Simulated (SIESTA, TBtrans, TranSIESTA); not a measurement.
# 5 atomic layers of AlAs(001), As-terminated, between Al(100) leads: electron transport, part 4 of 5

A study of how the conductance of 5 atomic layers of AlAs(001), As-terminated, between Al(100) leads changes with the level of theory. The current runs along the third cell vector; the first and last atoms are layers of the leads.

SIESTA 5.4.2, TranSIESTA 5.4.2 and TBtrans 5.4.2; PBE, numerical atomic orbitals (DZP), PseudoDojo norm-conserving files converted to PSML; other levels are named step by step (the session's first sound run).

So far, conductance (G₀): step 4 (transmission at zero bias, case PBE, DZP) 0.322; step 7 (LDA PseudoDojo norm-conserving, case functional LDA) 0.339. Also open channels of the lead: step 4 3.17.

**8. Self-consistent junction, 0 V, case energy shift 0.02 Ry**

This step: PBE, numerical atomic orbitals (DZP), PseudoDojo norm-conserving files converted to PSML; open system by non-equilibrium Green functions (TranSIESTA 5.4.2).

Changed here: energy shift 0.02 Ry. The energy shift sets how far the orbitals reach: a smaller one gives longer tails, which matter for tunnelling. The electrode was run again at this level first.

Contents of DEV.fdf:

```
SystemLabel DEV
NumberOfAtoms 31
NumberOfSpecies 2
%block ChemicalSpeciesLabel
  1 13 Al
  2 33 As
%endblock ChemicalSpeciesLabel
LatticeConstant 1.0 Ang
%block LatticeVectors
  4.040000 0.000000 0.000000
  0.000000 4.040000 0.000000
  0.000000 0.000000 32.862418
%endblock LatticeVectors
AtomicCoordinatesFormat Ang
%block AtomicCoordinatesAndAtomicSpecies
  0.000000 0.000000 1.010000 1
  2.020000 2.020000 1.010000 1
  2.020000 0.000000 3.030000 1
  0.000000 2.020000 3.030000 1
  0.000000 0.000000 5.050000 1
  2.020000 2.020000 5.050000 1
  2.020000 0.000000 7.070000 1
  0.000000 2.020000 7.070000 1
  0.000000 0.000000 9.090000 1
  2.020000 2.020000 9.090000 1
  2.020000 0.000000 11.110000 1
  0.000000 2.020000 11.110000 1
  0.000000 0.000000 12.548749 2
  2.020000 0.000000 13.984979 1
  2.020000 2.020000 15.421209 2
  0.000000 2.020000 16.857439 1
  0.000000 0.000000 18.293669 2
  2.020000 0.000000 19.732418 1
  0.000000 2.020000 19.732418 1
  0.000000 0.000000 21.752418 1
  2.020000 2.020000 21.752418 1
  2.020000 0.000000 23.772418 1
  0.000000 2.020000 23.772418 1
  0.000000 0.000000 25.792418 1
  2.020000 2.020000 25.792418 1
  2.020000 0.000000 27.812418 1
  0.000000 2.020000 27.812418 1
  0.000000 0.000000 29.832418 1
  2.020000 2.020000 29.832418 1
  2.020000 0.000000 31.852418 1
  0.000000 2.020000 31.852418 1
%endblock AtomicCoordinatesAndAtomicSpecies
XC.Functional GGA
XC.Authors PBE
PAO.BasisSize DZP
PAO.EnergyShift 0.02 Ry
PAO.SplitNorm 0.15
Mesh.Cutoff 250 Ry
ElectronicTemperature 300 K
Spin non-polarized
MaxSCFIterations 200
SCF.MustConverge true
SCF.DM.Tolerance 0.002
SCF.H.Tolerance 0.03 eV
TS.SCF.DM.Tolerance 0.0001
TS.SCF.H.Tolerance 2.205e-04 Ry
SCF.Mixer.Method Pulay
SCF.Mixer.Weight 0.05
SCF.Mixer.History 10
WriteMullikenPop 1
%block kgrid.MonkhorstPack
  6 0 0 0.0
  0 6 0 0.0
  0 0 2 0.0
%endblock kgrid.MonkhorstPack
%block TS.Elecs
  Left
  Right
%endblock TS.Elecs
%block TS.Elec.Left
  HS ELEC.TSHS
  DM-init bulk
  chemical-potential Left
  semi-inf-direction -A3
  electrode-position 1
  bulk true
  Eta 0.0001 eV
  Out-of-core true
  tbt.Out-of-core false
%endblock TS.Elec.Left
%block TS.Elec.Right
  HS ELEC.TSHS
  DM-init bulk
  chemical-potential Right
  semi-inf-direction +A3
  electrode-position end -1
  bulk true
  Eta 0.0001 eV
  Out-of-core true
  tbt.Out-of-core false
%endblock TS.Elec.Right
%block TS.ChemPots
  Left
  Right
%endblock TS.ChemPots
%block TS.ChemPot.Left
  mu V/2
  contour.eq
    begin
      C-Left
      T-Left
    end
%endblock TS.ChemPot.Left
%block TS.Contour.C-Left
  part circle
  from -60.0 eV + V/2 to -10 kT + V/2
  points 40
  method g-legendre
%endblock TS.Contour.C-Left
%block TS.Contour.T-Left
  part tail
  from prev to inf
  points 10
  method g-fermi
%endblock TS.Contour.T-Left
%block TS.ChemPot.Right
  mu -V/2
  contour.eq
    begin
      C-Right
      T-Right
    end
%endblock TS.ChemPot.Right
%block TS.Contour.C-Right
  part circle
  from -60.0 eV - V/2 to -10 kT - V/2
  points 40
  method g-legendre
%endblock TS.Contour.C-Right
%block TS.Contour.T-Right
  part tail
  from prev to inf
  points 10
  method g-fermi
%endblock TS.Contour.T-Right
TS.Elecs.Neglect.Principal true
TS.Contours.Eq.Pole 2.5 eV
%block TS.Contours.nEq
  neq
%endblock TS.Contours.nEq
%block TS.Contour.nEq.neq
  part line
  from -|V|/2 - 5 kT to |V|/2 + 5 kT
  delta 0.02 eV
  method mid-rule
%endblock TS.Contour.nEq.neq
Diag.ParallelOverK true
SaveElectrostaticPotential true
DM.UseSaveDM true
SolutionMethod transiesta
TS.Voltage 0 eV
TS.SCF.dQ.Converge false
TS.Contours.nEq.Eta 0.005 eV
```

Command:

```console
$ OMP_NUM_THREADS=1 mpirun -n 4 siesta DEV.fdf > short.scf0.out
```

The log of the run:

```text
[...]
initatomlists: Number of atoms, orbitals, and projectors:     31   418   558
siesta: k-grid: Number of k-points = 46
ts: Voltage                                         =    0.0000 Volts
Attempting to read DM, EDM from TSDE file... Failed...
Attempting to read DM from file... Failed...
InitMesh: MESH = 40 x 40 x 320 = 512000
[...]
iscf     Eharris(eV)        E_KS(eV)     FreeEng(eV)     dDmax    Ef(eV) dHmax(eV)
[...]
ts-scf:   14   -10931.200055   -10931.147817   -10931.147817  0.000427 -3.938537  0.029772
[...]
ts-scf:   16   -10931.113057   -10931.112151   -10931.112151  0.000015 -3.938537  0.004109
ts-q:    78.713    21.679     2.295    21.679     2.318  0.473E-02
ts-scf:   17   -10931.112426   -10931.112283   -10931.112283  0.000049 -3.938537  0.002963
[...]
SCF Convergence by DM+H criterion
max |DM_out - DM_in|         :     0.0000487901
max |H_out - H_in|      (eV) :     0.0029630852
     Q(TS) - Q(dev)          :     0.0047320662
SCF cycle converged after 17 iterations
Total charge                  [Q]  :    129.00473
Excess charge                [dQ]  :  4.73207E-03
siesta:         Total =  -10414.603391
siesta:         Fermi =      -3.938537
Job completed
```

It took 3.8 min on 4 MPI ranks of Arm Neoverse V1, shared host; peak memory 1.2 GiB.

The open region is not held to a fixed charge; it ends 0.0047 electron over neutrality, which is small. The largest force on an atom between the electrode layers and over 3 Å from them is 2.7 eV/Å, so this geometry lies well off its minimum at this level.

**9. T(E) at 0 V, case energy shift 0.02 Ry**

This step: PBE, numerical atomic orbitals (DZP), PseudoDojo norm-conserving files converted to PSML; open system by non-equilibrium Green functions (TBtrans 5.4.2).

Contents of TBT.fdf:

```
TS.Voltage 0 eV
%block TBT.k
  12 0 0 0.0
  0 12 0 0.0
  0 0 1 0.0
%endblock TBT.k
%block TBT.Contour.line
  from -1.02 eV to 1.02 eV
  delta 0.04 eV
  method mid-rule
%endblock TBT.Contour.line
TBT.T.Bulk true
TBT.DOS.Gf true
TBT.T.Eig 0
TBT.Elecs.Eta 0.0001 eV
%include DEV.fdf
```

Command:

```console
$ OMP_NUM_THREADS=1 mpirun -n 4 tbtrans TBT.fdf > short.tbt0.out
```

The log of the run:

```text
[set-up: chosen lines alone; mixer, timer, moment and ruler lines and repeats of a warning are left out throughout]
                           *  WELCOME TO TBtrans  *
reinit: Reading from file TBT.fdf
reinit: System Label: DEV
tbt: Number of transport k-points = 74
tbt: Electronic temperature (reference)             =  300.0000 K
tbt: No applied bias
tbt:           >> Electrodes <<
tbt: >> Left
tbt:   Chemical shift                               =    0.000000 eV
tbt:   Electronic temperature                       =  300.000000 K
[...]
tbt:   Electronic temperature                       =  300.000000 K
tbt:   Electrode self-energy imaginary Eta          =  0.1000E-03 eV
ts:              >> TBtrans contour <<
 Left principal cell is perfect!
 Right principal cell is perfect!
Region (15): [A]-device
  [ 9 -- 23 ]
  [ 1 -- 8 ]
  [ 9 -- 14 ]
  [ 24 -- 31 ]
  [ 17 -- 23 ]
Region (3): [TRI] device region
tbt: [memory] sum of electrode and sparse: 11.968 MB
tbt: Estimated file size of DEV.TBT.nc: 6.069 MB
[...]
Currents (ensure entire Fermi function window):
Left -> Right, V [V] / I [A]:  0.00000     V /  0.00000     A
Left -> Right, V [V] / P [W]:  0.00000     V /  0.00000     W
```

Run time: 2.4 min. Hardware: 4 MPI ranks; peak memory 0.22 GiB.

One spin. The transmission by energy, zero at the Fermi level:

```
energy (eV)  transmission
     -1.000         0.231
     -0.920         0.209
     -0.880         0.202
     -0.800         0.230
     -0.720         0.211
     -0.640         0.208
     -0.600         0.211
     -0.520         0.219
     -0.440         0.226
     -0.360         0.238
     -0.320         0.257
     -0.240         0.274
     -0.160         0.290
     -0.120         0.307
     -0.040         0.307
      0.000         0.323
      0.040         0.359
      0.120         0.427
      0.160         0.457
      0.240         0.498
      0.320         0.525
      0.360         0.565
      0.440         0.590
      0.520         0.619
      0.600         0.648
      0.640         0.659
      0.720         0.685
      0.800         0.680
      0.880         0.727
      0.920         0.757
      1.000         0.775
```

The conductance is 0.336 G0, 4.5 % over that of the case PBE, DZP. Per area that is a resistance of 0.00627 Ω µm², or 5.62 fΩ m² once the contact resistance of the lead's 3.233 channels (thermal mean) is taken off.

**10. The junction at zero bias, case basis SZP**

This step: PBE, numerical atomic orbitals (SZP), PseudoDojo norm-conserving files converted to PSML; open system by non-equilibrium Green functions (TranSIESTA 5.4.2).

Changed here: basis SZP. A smaller basis is cheaper as a rule and a larger one more complete; the conductance shows what that is worth. The electrode was run again at this level first.

Changes to DEV.fdf since step 8:

```diff
@@ -49,4 +49,4 @@
 XC.Authors PBE
-PAO.BasisSize DZP
-PAO.EnergyShift 0.02 Ry
+PAO.BasisSize SZP
+PAO.EnergyShift 0.01 Ry
 PAO.SplitNorm 0.15
```

Command:

```console
$ OMP_NUM_THREADS=1 mpirun -n 4 siesta DEV.fdf > szp.scf0.out
```

The log of the run:

```text
[...]
initatomlists: Number of atoms, orbitals, and projectors:     31   294   558
siesta: k-grid: Number of k-points = 46
ts: Voltage                                         =    0.0000 Volts
Attempting to read DM, EDM from TSDE file... Failed...
Attempting to read DM from file... Failed...
InitMesh: MESH = 40 x 40 x 320 = 512000
[...]
iscf     Eharris(eV)        E_KS(eV)     FreeEng(eV)     dDmax    Ef(eV) dHmax(eV)
[...]
ts-scf:   10   -10938.606470   -10938.597887   -10938.597887  0.000241 -4.781516  0.042601
[...]
ts-scf:   12   -10938.608285   -10938.590953   -10938.590953  0.000279 -4.781516  0.003378
ts-q:    79.175    22.202     1.813    22.202     1.811  0.208E-02
ts-scf:   13   -10938.591341   -10938.591131   -10938.591131  0.000011 -4.781516  0.000710
[...]
SCF Convergence by DM+H criterion
max |DM_out - DM_in|         :     0.0000113625
max |H_out - H_in|      (eV) :     0.0007104758
     Q(TS) - Q(dev)          :     0.0020831440
SCF cycle converged after 13 iterations
Total charge                  [Q]  :    129.00208
Excess charge                [dQ]  :  2.08314E-03
siesta:         Total =  -10408.953167
siesta:         Fermi =      -4.781516
Job completed
```

Wall time 2.5 min (4 MPI ranks); peak memory 1.3 GiB.

The open region is not held to a fixed charge; it ends 0.0021 electron over neutrality, which is small. The largest force on an atom between the electrode layers and over 3 Å from them is 2.7 eV/Å, so this geometry lies well off its minimum at this level.

**11. T(E) at 0 V, case basis SZP**

This step: PBE, numerical atomic orbitals (SZP), PseudoDojo norm-conserving files converted to PSML; open system by non-equilibrium Green functions (TBtrans 5.4.2).

TBT.fdf is that of step 9.

Command:

```console
$ OMP_NUM_THREADS=1 mpirun -n 4 tbtrans TBT.fdf > szp.tbt0.out
```

The log of the run:

```text
[set-up: chosen lines alone; mixer, timer, moment and ruler lines and repeats of a warning are left out throughout]
                           *  WELCOME TO TBtrans  *
reinit: Reading from file TBT.fdf
reinit: System Label: DEV
tbt: Number of transport k-points = 74
tbt: Electronic temperature (reference)             =  300.0000 K
tbt: No applied bias
tbt:           >> Electrodes <<
tbt: >> Left
tbt:   Chemical shift                               =    0.000000 eV
tbt:   Electronic temperature                       =  300.000000 K
[...]
tbt:   Electronic temperature                       =  300.000000 K
tbt:   Electrode self-energy imaginary Eta          =  0.1000E-03 eV
ts:              >> TBtrans contour <<
 Left principal cell is perfect!
 Right principal cell is perfect!
Region (15): [A]-device
  [ 9 -- 23 ]
  [ 1 -- 8 ]
  [ 9 -- 14 ]
  [ 24 -- 31 ]
  [ 17 -- 23 ]
Region (3): [TRI] device region
tbt: [memory] sum of electrode and sparse: 13.772 MB
tbt: Estimated file size of DEV.TBT.nc: 4.283 MB
[...]
Currents (ensure entire Fermi function window):
Left -> Right, V [V] / I [A]:  0.00000     V /  0.00000     A
Left -> Right, V [V] / P [W]:  0.00000     V /  0.00000     W
```

Run time: 53 s. Hardware: 4 MPI ranks; peak memory 0.22 GiB.

One spin. Table of transmission by energy, zero at the Fermi level:

```
energy (eV)  transmission
     -1.000         0.214
     -0.920         0.190
     -0.880         0.183
     -0.800         0.197
     -0.720         0.198
     -0.640         0.189
     -0.600         0.190
     -0.520         0.222
     -0.440         0.223
     -0.360         0.220
     -0.320         0.221
     -0.240         0.245
     -0.160         0.274
     -0.120         0.267
     -0.040         0.278
      0.000         0.294
      0.040         0.326
      0.120         0.380
      0.160         0.400
      0.240         0.491
      0.320         0.507
      0.360         0.516
      0.440         0.553
      0.520         0.581
      0.600         0.605
      0.640         0.616
      0.720         0.640
      0.800         0.630
      0.880         0.678
      0.920         0.705
      1.000         0.733
```

The conductance is 0.304 G0, 5.5 % under that of the case PBE, DZP. Per area that is a resistance of 0.00693 Ω µm², or 6.27 fΩ m² once the contact resistance of the lead's 3.210 channels (thermal mean) is taken off.

**12. Levels compared**

This step: transmission of one junction over levels of basis, functional and code, with cost (SIESTA post-processed).

The levels are set side by side. They share one geometry, unless a row names other leads, so they differ by the settings that each row names.

Times from shared hosts. Ladder, by row:

```
               level  program  T at E_F, sum over listed spins  conductance (G0)  r.m.s. of T(E) from the first row  core-minutes, all zero-bias steps
            PBE, DZP  TBtrans                           0.3094            0.3218                                  0                               39.5
      functional LDA  TBtrans                           0.3249            0.3392                             0.0235                              34.15
energy shift 0.02 Ry  TBtrans                           0.3231            0.3361                            0.01406                               25.2
           basis SZP  TBtrans                           0.2938            0.3041                            0.02365                              14.27
```

1e-10 stands for smaller values and for energies where a level's lead has no channel. Table of transmission by energy, zero at the Fermi level:

```
energy (eV)  PBE, DZP  functional LDA  energy shift 0.02 Ry  basis SZP
     -1.000     0.226           0.240                 0.231      0.214
     -0.920     0.205           0.217                 0.209      0.190
     -0.840     0.194           0.210                 0.203      0.182
     -0.760     0.226           0.233                 0.225      0.214
     -0.680     0.202           0.210                 0.207      0.191
     -0.600     0.204           0.214                 0.211      0.190
     -0.520     0.212           0.220                 0.219      0.222
     -0.440     0.224           0.239                 0.226      0.223
     -0.360     0.243           0.259                 0.238      0.220
     -0.280     0.253           0.268                 0.264      0.239
     -0.200     0.289           0.301                 0.300      0.261
     -0.120     0.282           0.303                 0.307      0.267
     -0.040     0.295           0.318                 0.307      0.278
      0.000     0.309           0.325                 0.323      0.294
      0.040     0.339           0.356                 0.359      0.326
      0.120     0.415           0.434                 0.427      0.380
      0.200     0.435           0.467                 0.459      0.422
      0.280     0.504           0.522                 0.522      0.470
      0.360     0.550           0.582                 0.565      0.516
      0.440     0.571           0.586                 0.590      0.553
      0.520     0.605           0.626                 0.619      0.581
      0.600     0.633           0.667                 0.648      0.605
      0.680     0.657           0.683                 0.672      0.632
      0.760     0.673           0.713                 0.684      0.628
      0.840     0.668           0.723                 0.695      0.647
      0.920     0.732           0.768                 0.757      0.705
      1.000     0.763           0.781                 0.775      0.733
```

[end of part 4 of 5]

[Logs are printed without paths, hosts, clocks, repeated set-up lines and the standing remarks that a program may print on its own settings, such as how far it seeks lower states.]

[Hosts, paths, dates, database ids (printed as entryN), source tags and the programs' standing remarks are cut or masked in the printed files.]

[The hand estimate by Mott's formula is printed only where it lies within 25 % of the full integral.]
